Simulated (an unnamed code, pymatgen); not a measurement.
**Indexing a powder pattern**

A single-phase powder gives the lines below with X-rays of λ = 0.3542 Å. Its formula is Cd3Mo. Its calculated density is 9.20 g/cm³.

The pattern is calculated, not measured: kinematic powder X-ray diffraction, neutral independent atoms without anomalous dispersion, Lorentz-polarisation factor of an unpolarised beam without monochromator (pymatgen; no thermal factor). Listed are lines of intensity 1 or more between 0° and 19°.

2θ in degrees (relative intensity): 8.236 (100), 9.076 (19), 9.725 (32), 13.317 (25), 13.769 (12), 15.280 (17), 16.065 (29), 16.515 (13), 18.209 (2.4)

Find the lattice, the cell and the symmetry.

A cell with tetragonal axes accounts for every line: 1/d² = (h² + k²)/a² + l²/c². Least squares over the listed lines gives 1/a² = 0.057265 and 1/c² = 0.012473 Å⁻².

```
2θ (°)  1/d² obs  hkl  1/d² calc
 8.236   0.16442  112    0.16442
 9.076   0.19959  004    0.19958
 9.725   0.22908  200    0.22906
13.317   0.42866  204    0.42864
13.769   0.45811  220    0.45812
15.280   0.56355  116    0.56357
16.065   0.62255  312    0.62254
16.515   0.65767  224    0.65770
18.209   0.79831  008    0.79830
```

Cell: a = 4.179 Å, c = 8.954 Å; volume 156.4 Å³.

A caution: the listed lines alone also index on a primitive cell 4 times smaller. The lines that need the cell above are too weak to be listed or lie outside the range, so it follows only from the chemistry or from better data.

In the true cell: All indices obey h+k+l=2n, so the lattice is body-centred (I). The space group sets no further condition on zones or rows. Absences alone leave I4, I-4, I4/m, I422, I4mm, I-4m2, I-42m and I4/mmm; intensities must choose among them. The listed lines don't settle it: they also obey conditions that the true group lacks (for one, 0kl: l=2n; hk0: k=2n; hhl: 2h+l=4n), since the lines that break them are weak, overlapped or out of range. Groups such as I4_1/acd, I4_1cd, I4_1/amd, I4_1md, I-42d, I4cm, I-4c2 and I4/mcm, each with conditions of its own, can't be excluded from this list.

Z = ρV/(1.6605 M) = 9.20 × 156.4/(1.6605 × 433.17) = 2.00, so Z = 2.

The pattern was computed from this structure, Cd3Mo, I4/mmm (no. 139):

| site | atom | x | y | z |
| --- | --- | --- | --- | --- |
| 2b | Cd | 1/2 | 1/2 | 0 |
| 4d | Cd | 1/2 | 0 | 1/4 |
| 2a | Mo | 0 | 0 | 0 |

A made-up structure: cell and coordinates come from a PBE relaxation of a made-up starting structure.

Run times and hardware (Cd3Mo), all on 4 threads of Arm Neoverse V1, shared host:

| program | run | level | atoms | k-mesh | cutoff | wall time |
| --- | --- | --- | --- | --- | --- | --- |
| pymatgen | X-ray powder pattern | – | – | – | – | 1.4 s |
| unnamed code | cell relaxation | PBE | 4 | 9×9×9 | 420 eV | 19 s |

[Logs are printed without paths, hosts, clocks, repeated set-up lines and the standing remarks that a program may print on its own settings, such as how far it seeks lower states.]

[A formula made up here can match a known compound.]
